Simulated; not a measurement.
## Li(100) / 3 layers CaO / Li(100) under bias

Aim: the current through Li(100) / 3 layers CaO / Li(100) against voltage, with the density solved under bias.

Program: an electronic-structure code. Level of theory: plane-wave DFT, PBE+D3(BJ), PAW files; relaxation of a short slab with its lowest layers held, in the first sound run; inputs show where later runs differ. Results are calculated unless marked as measured.

### 1. Set-up

The cell holds 14 atoms: 8 Li, 3 O and 3 Ca. Cell: a = 3.510 Å, b = 3.510 Å, c = 34.993 Å, α = 90.0°, β = 90.0°, γ = 90.0°. It derives from CaO and Li. Vacuum lies along c.

### 2. Relaxation of a short slab

The distances at the junction aren't known in advance. A short slab of four layers a side finds them cheaply; its lowest layers are held. D3(BJ) dispersion is added in case the barrier binds weakly; it also acts between the metal's atoms, where it tends to overbind.

input.yaml

```yaml
crystal:
  lattice:
    - [3.51, 0.0, 0.0]
    - [0.0, 3.51, 0.0]
    - [0.0, 0.0, 34.9925686187]
  atoms:
    - { symbol: Li, position: [0.5, 0.5, 0.1714649778] }
    - { symbol: Li, position: [0.0, 0.0, 0.2216184838] }
    - { symbol: Li, position: [0.5, 0.5, 0.2717719898] }
    - { symbol: Li, position: [0.0, 0.0, 0.3219254957] }
    - { symbol: O, position: [0.0, 0.0, 0.3905079028] }
    - { symbol: Ca, position: [0.5, 0.5, 0.3905079028] }
    - { symbol: O, position: [0.5, 0.5, 0.4571337556] }
    - { symbol: Ca, position: [0.0, 0.0, 0.4571337556] }
    - { symbol: O, position: [0.0, 0.0, 0.5237596084] }
    - { symbol: Ca, position: [0.5, 0.5, 0.5237596084] }
    - { symbol: Li, position: [0.0, 0.0, 0.5923420154] }
    - { symbol: Li, position: [0.5, 0.5, 0.6424955214] }
    - { symbol: Li, position: [0.0, 0.0, 0.6926490274] }
    - { symbol: Li, position: [0.5, 0.5, 0.7428025334] }
kpoints:
  mp_grid: { grid: [7, 7, 1] }
hamiltonian:
  xc: pbe
  dispersion: d3bj
scf:
  occupations: { method: fermi_dirac, width: 0.1 }
relax:
  f_tol: 0.03
  max_steps: 80
  constraints: [{ sites: [0, 1] }]
output:
  write_potential: true
  write_density: true
  volumetric_format: npy
```

Run with:

```bash
$ dft run input.yaml --threads 8 --pin off --max-ram 14336MiB --backend cpu --events-out ev --progress --plain --runs-dir out
```

Numbers of over 12 decimals in the logs are rounded to 6 here.

The program printed:

```text
Warning: crystal.symmetry: narrowed to the stabiliser of the relax constraints — unitary ops 16 → 8; lowered at sites 0, 1, 12, 13 (the operations that carried what is held of a site onto what its image site leaves free; the constrained walk keeps no symmetry that its constraints do not admit)
Engine: dft, aarch64-unknown-linux-gnu
Pseudopotentials: kind: paw
Pseudopotential: Li, paw, valence charge 3, recommended cutoff 420 eV (normal), Li.paw
Pseudopotential: O, paw, valence charge 6, recommended cutoff 420 eV (normal), O.paw
Pseudopotential: Ca, paw, valence charge 10, recommended cutoff 420 eV (normal), Ca.paw
Functional definition: PBE
  parameter kappa = 0.804
  parameter beta = 0.066725
  exchange = pbe_x(kappa = kappa, mu = beta*pi^2/3)
  correlation = pbe_c(beta = beta)
Crystal: 14 atoms, lattice volume = 431.112 Å³
Basis set: ecut = 420 eV, 8409 PW (Γ), exchange–correlation on 48×48×480 points (8 copies of the dense FFT grid, shifted against one another)
Bands: 50, of which v1, the nominal top of the filled ones, is band 36 counted from 1 (35 counted from 0)
Symmetry: 8 space group operations
k-points: 10 of 49
Non-local potential: Li, projectors of the file, l = 0: 3, l = 1: 2, l = 2: 1
Non-local potential: O, projectors of the file, l = 0: 2, l = 1: 2, l = 2: 1
Non-local potential: Ca, projectors of the file, l = 0: 3, l = 1: 2, l = 2: 2
PAW form: soft (Blöchl's): semilocal exchange-correlation on the pseudo side does not see the compensation charge
PAW one-centre angular grid: Li, 110 points (default); XC on 64 Gauss nodes
PAW one-centre angular grid: O, 110 points (default); XC on 64 Gauss nodes
PAW one-centre angular grid: Ca, 110 points (default); XC on 64 Gauss nodes
Initial density: superposition of atomic densities (neutral atoms: chi_scale 0, normalization atom), corrected by the library's trained network
Initial wavefunctions: pseudopotential atomic-orbital guess
Functional: x = pbe(κ = 0.804, μ = 0.219515), c = pbe(β = 0.066725)
SCF iter   1: F=—  HF=-8801.655569 eV  |F-HF|=—  |Δ(HF+E_count)|=         —  Δρ=1.85e-3  dr2=1.19e0  ethr=1.77e-3  ⟨swp⟩=13.3  Hψ=3109  notcnv=0  defer=12
preconditioner: auto → LDOS  [metal: Δε(μ)=0.081 eV  Ē_g=5.365 eV  σ=0.100 eV  W_gap=0.20  n_scr=66 (ndim 8)  ℏωp=9.1 eV  f_vac=0.339  D(μ)=5.10/eV (n_scr^D=16)  β→1.0]
SCF iter   2: F=—  HF=-8801.613280 eV  |F-HF|=—  |Δ(HF+E_count)|=   4.23e-2  Δρ=1.09e-3  dr2=2.54e-2  ethr=1.66e-3  ⟨swp⟩=2.2  Hψ=619  notcnv=0  defer=21
SCF iter   3: F=—  HF=-8801.614252 eV  |F-HF|=—  |Δ(HF+E_count)|=   9.72e-4  Δρ=1.38e-3  dr2=8.84e-3  ethr=3.53e-5  ⟨swp⟩=2.1  Hψ=688  notcnv=0  defer=23
SCF iter   4: F=—  HF=-8801.613369 eV  |F-HF|=—  |Δ(HF+E_count)|=   8.83e-4  Δρ=9.76e-4  dr2=4.19e-3  ethr=1.23e-5  ⟨swp⟩=2.0  Hψ=705  notcnv=0  defer=22
SCF iter   5: F=—  HF=-8801.612737 eV  |F-HF|=—  |Δ(HF+E_count)|=   6.33e-4  Δρ=4.27e-4  dr2=8.80e-4  ethr=5.81e-6  ⟨swp⟩=2.0  Hψ=623  notcnv=0  defer=21
SCF iter   6: F=—  HF=-8801.612588 eV  |F-HF|=—  |Δ(HF+E_count)|=   1.49e-4  Δρ=1.14e-4  dr2=7.25e-5  ethr=1.22e-6  ⟨swp⟩=2.0  Hψ=576  notcnv=0  defer=21
SCF iter   7: F=-8801.612587 eV  HF=-8801.612587 eV  |F-HF|=8.85e-8  |Δ(HF+E_count)|=   9.60e-7  Δρ=1.74e-5  dr2=3.92e-6  ethr=3.12e-8  ⟨swp⟩=10.6  Hψ=3952  notcnv=0
SCF 1 converged in 7 iterations: F = -8801.612587 eV  dr2 = 3.92e-6
  greatest PAW one-centre occupation: 1.000 electrons in one spin orbital (limit 2), on the Li atom at site 13 (counted from 0), in its partial waves of l = 0
relax step   1: F+E_penalty+E_count = -8801.61258718 eV  Δ(F+E_penalty+E_count) = +0.000e0 eV  max|allowed force component| = 4.890e-1 eV/Å  Δτ_max = 0.0000 Å  (7 SCF iters, dr2 threshold 2.25e-5 eV, accepted)
Initial density: handed on by an earlier stage of this run
Initial wavefunctions: those handed on with the density
iter 1 solved again at ethr=6.87e-4 eV; its pass at ethr=3.10e-3 eV (dr2=4.95e-1 eV) is discarded
SCF iter   1: F=—  HF=-8801.810304 eV  |F-HF|=—  |Δ(HF+E_count)|=         —  Δρ=2.49e-3  dr2=5.01e-1  ethr=6.87e-4  ⟨swp⟩=1.4  Hψ=1903  notcnv=0  defer=18
preconditioner: auto → LDOS  [metal: Δε(μ)=0.031 eV  Ē_g=5.545 eV  σ=0.100 eV  W_gap=0.08  n_scr=66 (ndim 8)  ℏωp=9.1 eV  f_vac=0.341  D(μ)=5.16/eV (n_scr^D=16)  β→1.0]
SCF iter   2: F=—  HF=-8801.784292 eV  |F-HF|=—  |Δ(HF+E_count)|=   2.60e-2  Δρ=1.61e-3  dr2=2.04e-2  ethr=6.87e-4  ⟨swp⟩=2.0  Hψ=573  notcnv=0  defer=18
SCF iter   3: F=—  HF=-8801.787685 eV  |F-HF|=—  |Δ(HF+E_count)|=   3.39e-3  Δρ=2.32e-3  dr2=2.82e-2  ethr=2.84e-5  ⟨swp⟩=2.0  Hψ=850  notcnv=0  defer=18
SCF iter   4: F=—  HF=-8801.782294 eV  |F-HF|=—  |Δ(HF+E_count)|=   5.39e-3  Δρ=1.01e-3  dr2=4.37e-3  ethr=2.84e-5  ⟨swp⟩=2.0  Hψ=823  notcnv=0  defer=20
SCF iter   5: F=—  HF=-8801.781469 eV  |F-HF|=—  |Δ(HF+E_count)|=   8.25e-4  Δρ=2.24e-4  dr2=2.95e-4  ethr=6.06e-6  ⟨swp⟩=2.0  Hψ=591  notcnv=0  defer=20
SCF iter   6: F=—  HF=-8801.781440 eV  |F-HF|=—  |Δ(HF+E_count)|=   2.92e-5  Δρ=1.07e-4  dr2=6.37e-5  ethr=4.10e-7  ⟨swp⟩=2.0  Hψ=650  notcnv=0  defer=20
SCF iter   7: F=-8801.781435 eV  HF=-8801.781436 eV  |F-HF|=9.48e-7  |Δ(HF+E_count)|=   3.65e-6  Δρ=2.66e-5  dr2=8.69e-6  ethr=2.08e-8  ⟨swp⟩=11.0  Hψ=3912  notcnv=0
SCF 2 converged in 7 iterations: F = -8801.781435 eV  dr2 = 8.69e-6
  greatest PAW one-centre occupation: 1.000 electrons in one spin orbital (limit 2), on the Li atom at site 0 (counted from 0), in its partial waves of l = 0
relax step   2: F+E_penalty+E_count = -8801.78143546 eV  Δ(F+E_penalty+E_count) = -1.688e-1 eV  max|allowed force component| = 6.418e-1 eV/Å  Δτ_max = 0.1912 Å  (7 SCF iters, dr2 threshold 1.49e-5 eV, accepted)
iter 1 solved again at ethr=3.96e-4 eV; its pass at ethr=3.10e-3 eV (dr2=2.85e-1 eV) is discarded
SCF iter   1: F=—  HF=-8802.000273 eV  |F-HF|=—  |Δ(HF+E_count)|=         —  Δρ=3.71e-3  dr2=2.94e-1  ethr=3.96e-4  ⟨swp⟩=1.2  Hψ=1795  notcnv=0  defer=17
preconditioner: auto → LDOS  [metal: Δε(μ)=0.092 eV  Ē_g=5.640 eV  σ=0.100 eV  W_gap=0.23  n_scr=66 (ndim 8)  ℏωp=9.1 eV  f_vac=0.344  D(μ)=5.14/eV (n_scr^D=16)  β→1.0]
SCF iter   2: F=—  HF=-8801.990930 eV  |F-HF|=—  |Δ(HF+E_count)|=   9.34e-3  Δρ=5.82e-3  dr2=2.70e-1  ethr=3.96e-4  ⟨swp⟩=5.2  Hψ=1347  notcnv=0  defer=19
SCF iter   3: F=—  HF=-8801.927050 eV  |F-HF|=—  |Δ(HF+E_count)|=   6.39e-2  Δρ=1.60e-3  dr2=1.39e-2  ethr=3.76e-4  ⟨swp⟩=3.9  Hψ=1036  notcnv=0  defer=13
SCF iter   4: F=—  HF=-8801.924981 eV  |F-HF|=—  |Δ(HF+E_count)|=   2.07e-3  Δρ=5.06e-4  dr2=3.67e-3  ethr=1.93e-5  ⟨swp⟩=2.2  Hψ=680  notcnv=0  defer=10
[...]
relax step   7: F+E_penalty+E_count = -8802.03907468 eV  Δ(F+E_penalty+E_count) = -1.872e-2 eV  max|allowed force component| = 3.367e-2 eV/Å  Δτ_max = 0.1934 Å  (10 SCF iters, accepted)
relax step   8: F+E_penalty+E_count = -8802.05698935 eV  Δ(F+E_penalty+E_count) = -1.791e-2 eV  max|allowed force component| = 5.350e-2 eV/Å  Δτ_max = 0.1957 Å  (10 SCF iters, accepted)
relax step   9: F+E_penalty+E_count = -8802.07731080 eV  Δ(F+E_penalty+E_count) = -2.032e-2 eV  max|allowed force component| = 4.018e-2 eV/Å  Δτ_max = 0.1951 Å  (9 SCF iters, dr2 threshold 1.38e-6 eV, accepted)
relax step  10: F+E_penalty+E_count = -8802.09368886 eV  Δ(F+E_penalty+E_count) = -1.638e-2 eV  max|allowed force component| = 1.329e-1 eV/Å  Δτ_max = 0.1953 Å  (10 SCF iters, dr2 threshold 9.11e-7 eV, accepted)
relax step  11: F+E_penalty+E_count = -8802.09821007 eV  Δ(F+E_penalty+E_count) = -4.521e-3 eV  max|allowed force component| = 1.629e-1 eV/Å  Δτ_max = 0.1938 Å  (7 SCF iters, dr2 threshold 9.96e-6 eV, accepted)
relax step  12: F+E_penalty+E_count = -8802.12751931 eV  Δ(F+E_penalty+E_count) = -2.931e-2 eV  max|allowed force component| = 2.543e-2 eV/Å  Δτ_max = 0.1964 Å  (8 SCF iters, dr2 threshold 2.65e-5 eV, accepted)
relax step  13: F+E_penalty+E_count = -8802.12752195 eV  Δ(F+E_penalty+E_count) = -2.641e-6 eV  max|allowed force component| = 2.575e-2 eV/Å  Δτ_max = 0.0000 Å  (6 SCF iters, accepted)
relax step  14: F+E_penalty+E_count = -8802.13876549 eV  Δ(F+E_penalty+E_count) = -1.124e-2 eV  max|allowed force component| = 2.110e-2 eV/Å  Δτ_max = 0.1917 Å  (11 SCF iters, accepted)
iter 1 solved again at ethr=1.89e-3 eV; its pass at ethr=3.10e-3 eV (dr2=1.36e0 eV) is discarded
SCF iter   1: F=—  HF=-8802.189769 eV  |F-HF|=—  |Δ(HF+E_count)|=         —  Δρ=5.12e-3  dr2=1.36e0  ethr=1.89e-3  ⟨swp⟩=1.0  Hψ=2158  notcnv=0  defer=5
preconditioner: auto → LDOS  [metal: Δε(μ)=0.140 eV  Ē_g=5.826 eV  σ=0.100 eV  W_gap=0.30  n_scr=66 (ndim 8)  ℏωp=9.1 eV  f_vac=0.401  D(μ)=4.68/eV (n_scr^D=14)  β→1.0]
SCF iter   2: F=—  HF=-8802.151634 eV  |F-HF|=—  |Δ(HF+E_count)|=   3.81e-2  Δρ=2.59e-3  dr2=1.14e-1  ethr=1.89e-3  ⟨swp⟩=2.0  Hψ=578  notcnv=0  defer=6
SCF iter   3: F=—  HF=-8802.143573 eV  |F-HF|=—  |Δ(HF+E_count)|=   8.06e-3  Δρ=1.87e-3  dr2=1.52e-2  ethr=1.58e-4  ⟨swp⟩=2.0  Hψ=718  notcnv=0  defer=12
SCF iter   4: F=—  HF=-8802.141102 eV  |F-HF|=—  |Δ(HF+E_count)|=   2.47e-3  Δρ=7.99e-4  dr2=3.29e-3  ethr=2.11e-5  ⟨swp⟩=2.0  Hψ=619  notcnv=0  defer=13
SCF iter   5: F=—  HF=-8802.140700 eV  |F-HF|=—  |Δ(HF+E_count)|=   4.03e-4  Δρ=2.67e-4  dr2=5.78e-4  ethr=4.57e-6  ⟨swp⟩=2.0  Hψ=662  notcnv=0  defer=15
SCF iter   6: F=—  HF=-8802.140656 eV  |F-HF|=—  |Δ(HF+E_count)|=   4.36e-5  Δρ=9.36e-5  dr2=1.30e-4  ethr=8.03e-7  ⟨swp⟩=2.0  Hψ=595  notcnv=0  defer=15
SCF iter   7: F=—  HF=-8802.140667 eV  |F-HF|=—  |Δ(HF+E_count)|=   1.14e-5  Δρ=2.37e-5  dr2=1.36e-5  ethr=1.80e-7  ⟨swp⟩=2.0  Hψ=591  notcnv=0  defer=15
SCF iter   8: F=—  HF=-8802.140565 eV  |F-HF|=—  |Δ(HF+E_count)|=   1.03e-4  Δρ=1.33e-5  dr2=2.53e-6  ethr=1.89e-8  ⟨swp⟩=2.0  Hψ=794  notcnv=0  defer=15
SCF iter   9: F=—  HF=-8802.140566 eV  |F-HF|=—  |Δ(HF+E_count)|=   1.36e-6  Δρ=9.60e-6  dr2=9.85e-7  ethr=3.51e-9  ⟨swp⟩=2.2  Hψ=623  notcnv=0  defer=15
SCF iter  10: F=—  HF=-8802.140566 eV  |F-HF|=—  |Δ(HF+E_count)|=   3.58e-8  Δρ=5.01e-6  dr2=1.61e-7  ethr=1.37e-9  ⟨swp⟩=2.0  Hψ=632  notcnv=0  defer=15
SCF iter  11: F=-8802.140566 eV  HF=-8802.140566 eV  |F-HF|=1.57e-8  |Δ(HF+E_count)|=   2.71e-8  Δρ=1.96e-6  dr2=1.90e-8  ethr=1.39e-10  ⟨swp⟩=8.9  Hψ=2769  notcnv=0
SCF 15 converged in 11 iterations: F = -8802.140566 eV  dr2 = 1.90e-8
relax step  15: F+E_penalty+E_count = -8802.14056632 eV  Δ(F+E_penalty+E_count) = -1.801e-3 eV  max|allowed force component| = 2.887e-2 eV/Å  Δτ_max = 0.1331 Å  (11 SCF iters, accepted)
NSCF: frozen V_eff on 10 k-points
the band table was solved once a step of the walk had ended and its energy, with any forces and stress, was formed, with the checks that follow a solve (2740 applications of the Hamiltonian). They found nothing against the state; the energy, forces and stress were not computed again (output.eigenvalues in the input reference)
WARN: The output density's exchange-correlation potential varies sharply where the density is thin. Do not read a vacuum level from v_tot or v_xc, or from such a field of the output density. On a cell that repeats whose density bears no net charge and no dipole along the vacuum's axis use v_es (v_loc + v_h of the components); under efield.dipole_correction with no amplitude use v_es + v_field, which holds any externa [...]
SCF converged after 11 iterations
Free energy (F): -8802.140566 eV
Harris-Foulkes:  -8802.140566 eV  (|F-HF|=1.57e-8)
Internal energy: -8801.980067 eV  (E = F + TS)
E sigma→0 (E₀):  -8802.060317 eV
Entropy (-TS):   -0.160499 eV (-11.464 meV/atom)
Fermi energy:    1.338035 eV
--- Per-component energies (eV) ---
  E_band       = -1487.243149
  E_kinetic    = 1534.463504
  E_local      = -83501.057091  (includes V_loc(G=0)·N_el)
  E_nonlocal   = 68.374703
  E_hartree    = 40859.102304
  E_xc         = -718.824507
  E_vxc        = -906.549694  (∫ρ·V_xc dr)
  E_paw        = -3216.523123  (= ΣΔE_a)
  E_vpaw       = -400.684756  (= ΣTr[D̂ρ^β])
  E_aug_tail   = 0.007337  (compensation charges beyond the density's cutoff)
  E_ewald      = 36175.154101
  E_disp       = -2.677297  (pairwise vdW)
  E_smearing   = -0.160499  (= −TS)
  E_closure    = 0.000000  (closes the sum)
  Σ components = -8802.140566   (vs F -8802.140566, Δ=0.00e0)
--- Forces (eV/Å), atoms counted from 1 ---
  atom   1  Li     0.00000000     0.00000000     0.06100419
  atom   2  Li    -0.00000000     0.00000000    -0.07539431
  atom   3  Li     0.00000000     0.00000000     0.00361295
  atom   4  Li     0.00000000     0.00000000     0.02886600
  atom   5  O     -0.00000000     0.00000000    -0.00483441
  atom   6  Ca    -0.00000000     0.00000000     0.00676435
  atom   7  O     -0.00000000     0.00000000    -0.00530089
  atom   8  Ca    -0.00000000     0.00000000    -0.00476308
  atom   9  O      0.00000000     0.00000000    -0.00454284
  atom  10  Ca    -0.00000000     0.00000000    -0.00396327
  atom  11  Li     0.00000000     0.00000000     0.00111307
  atom  12  Li    -0.00000000     0.00000000    -0.00045868
  atom  13  Li    -0.00000000     0.00000000    -0.00046478
  atom  14  Li     0.00000000     0.00000000    -0.00158403
  max |Σ_I F_I| component: 5.43e-5 eV/Å
--- Band table (eV; the first three rows and the last of 10) ---
  k-point 0: bands = [... 32 lower, -1.8392, -1.7730, -0.6172, -0.5126, 1.1397, 1.2476, 2.0201, 2.7213, ... 10 higher]
  k-point 1: bands = [... 32 lower, -1.6441, -1.6089, -0.4118, -0.3390, 1.3498, 1.4296, 2.4942, 3.0447, ... 10 higher]
  k-point 2: bands = [... 32 lower, -1.1081, -1.0920, 0.1305, 0.1683, 1.8225, 1.8632, 2.6225, 2.6312, ... 10 higher]
  k-point 9: bands = [... 32 lower, 1.1317, 1.1804, 1.5959, 1.7509, 2.1600, 2.4392, 2.4433, 3.0188, ... 10 higher]
--- Relaxed structure (15 steps of the walk, 15 accepted, 0 SCFs on fresh bases) ---
  F+E_penalty+E_count = -8802.14056632 eV   max|allowed force component| = 2.887e-2 eV/Å
  atoms:
    - { symbol: Li, position: [0.5, 0.5, 0.171465] }
    - { symbol: Li, position: [0.0, 0.0, 0.221618] }
    - { symbol: Li, position: [0.5, 0.5, 0.259789] }
    - { symbol: Li, position: [0, 0.0, 0.306894] }
    - { symbol: O, position: [0, 0.0, 0.361422] }
    - { symbol: Ca, position: [0.5, 0.5, 0.361014] }
    - { symbol: O, position: [0.5, 0.5, 0.427993] }
    - { symbol: Ca, position: [0, 0.0, 0.427977] }
    - { symbol: O, position: [0, 0.0, 0.494526] }
    - { symbol: Ca, position: [0.5, 0.5, 0.494897] }
    - { symbol: Li, position: [0, 0.0, 0.548937] }
    - { symbol: Li, position: [0.5, 0.5, 0.596299] }
    - { symbol: Li, position: [0, 0.0, 0.635375] }
    - { symbol: Li, position: [0.5, 0.5, 0.683380] }
```

Wall time 38 s (8 threads of Arm Neoverse V2, shared host); peak memory 1.1 GiB.

The steps of the relaxation:

```tsv
step	energy less that of the first step (eV)	largest force component (eV/Å)
1	0.0000	0.4890
2	-0.1688	0.6418
3	-0.3121	0.1417
4	-0.3543	0.1379
5	-0.3849	0.1013
6	-0.4078	0.0485
7	-0.4265	0.0337
8	-0.4444	0.0535
9	-0.4647	0.0402
10	-0.4811	0.1329
11	-0.4856	0.1629
12	-0.5149	0.0254
13	-0.5149	0.0257
14	-0.5262	0.0211
15	-0.5280	0.0289
```

The atoms that moved most (Å):

```tsv
atom	dx	dy	dz	length
Li14	0.000	0.000	-2.079	2.079
Li13	0.000	0.000	-2.004	2.004
Li12	0.000	0.000	-1.617	1.617
Li11	0.000	0.000	-1.519	1.519
Ca6	0.000	0.000	-1.032	1.032
O9	0.000	0.000	-1.023	1.023
Ca8	0.000	0.000	-1.020	1.020
O7	0.000	0.000	-1.020	1.020
```

Numbers from this step:

```
free energy             : -8802.1406 eV
energy at zero smearing : -8802.0603 eV
Fermi energy            : 1.338 eV
```

One spacing between layers goes from 1.75 Å at the start to 1.34 Å. The largest force component on a free atom ends at 0.029 eV/Å, under the tolerance of 0.03, after 15 steps.

[end of part 1 of 2]

[Logs are printed without paths, hosts, clocks, repeated set-up lines and the standing remarks that a program may print on its own settings, such as how far it seeks lower states.]

[Hosts, paths, dates, database ids (printed as entryN), source tags and the programs' standing remarks are cut or masked in the printed files.]
